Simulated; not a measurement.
# A thicker film of MgF2 (110) from three thinner ones

In a field along its normal an insulating film takes a dipole p. Written as a length, p/(ε₀AE), it should grow by 1 − 1/ε for each ångström added.

Set-up. Plane waves with PAW datasets (the program's set soft_2), PBE; rutile films relaxed at a bulk in-plane lattice constant near the measured one, then held in weak fields of both signs with a dipole correction (A is the cell's area, E the outer field).

```
    run  distance between the outer atoms (Å)  p/(ε₀AE) (Å)
2 units                                 6.242         3.651
3 units                                 9.298         5.295
4 units                                12.767         6.984
5 units                                16.047             ?
```

**Question.** What value belongs in the row marked “?”, and how far can the other rows tell?

A least-squares line through the 3 rows shown has slope 0.5103 and intercept 0.4950; no row lies more than 0.055 Å off it. That slope means ε = 1/(1 − 0.5103) = 2.04. At 16.047 it gives 0.5103 × 16.047 + 0.4950 = 8.684 Å, beyond the rows fitted. Rounding and scatter of the rows alone allow about ±0.112 Å there.

The run itself gives 8.653 Å: a miss of −0.031 Å, or 0.4 % of the value. The length is met to within 1 %, though ε is more sensitive than the length: the two thickest films give ε = 2.04.

Caveats: This is the electronic response alone. A unit is one step of the cut along the normal (a plane, a pair of planes or a cell), and the layers relax along it, away from their bulk spacing where the functional's lattice constant differs from the one held.

Measured cost of this study's runs, whether or not they are used above (MgF2), all on 8 threads of Arm Neoverse N1, shared host:

| run | level | atoms | k-mesh | cutoff | runs | wall time |
| --- | --- | --- | --- | --- | --- | --- |
| relaxation of atoms | PBE | 12 | 8×4×1 | 420 eV | 3 | 32 to 73 s each |
| SCF | PBE | 12 | 8×4×1 | 420 eV | 2 | 12 s each |
| relaxation of atoms | PBE | 18 | 8×4×1 | 420 eV | 1 | 2.1 min |
| SCF | PBE | 18 | 8×4×1 | 420 eV | 2 | 24 s each |
| relaxation of atoms | PBE | 24 | 8×4×1 | 420 eV | 3 | 1.8 to 4.5 min each |
| SCF | PBE | 24 | 8×4×1 | 420 eV | 2 | 42 s each |
| relaxation of atoms and DOS | PBE | 30 | 8×4×1 | 420 eV | 1 | 6 min |
| SCF | PBE | 30 | 8×4×1 | 420 eV | 2 | 65 s each |
| relaxation of atoms | PBE | 30 | 8×4×1 | 420 eV | 2 | 2.6 to 2.8 min each |
| SCF and bands | PBE | 6 | 6×6×10 | 420 eV | 1 | 2.8 s |
| align-bands (post-processing) | PBE | 30 | – | – | 2 | 0.1 to 0.13 s each |
| SCF | HSE06 | 6 | 4×4×6 | 420 eV | 1 | 8.1 s |

[Logs are printed without paths, hosts, clocks, repeated set-up lines and the standing remarks that a program may print on its own settings, such as how far it seeks lower states.]
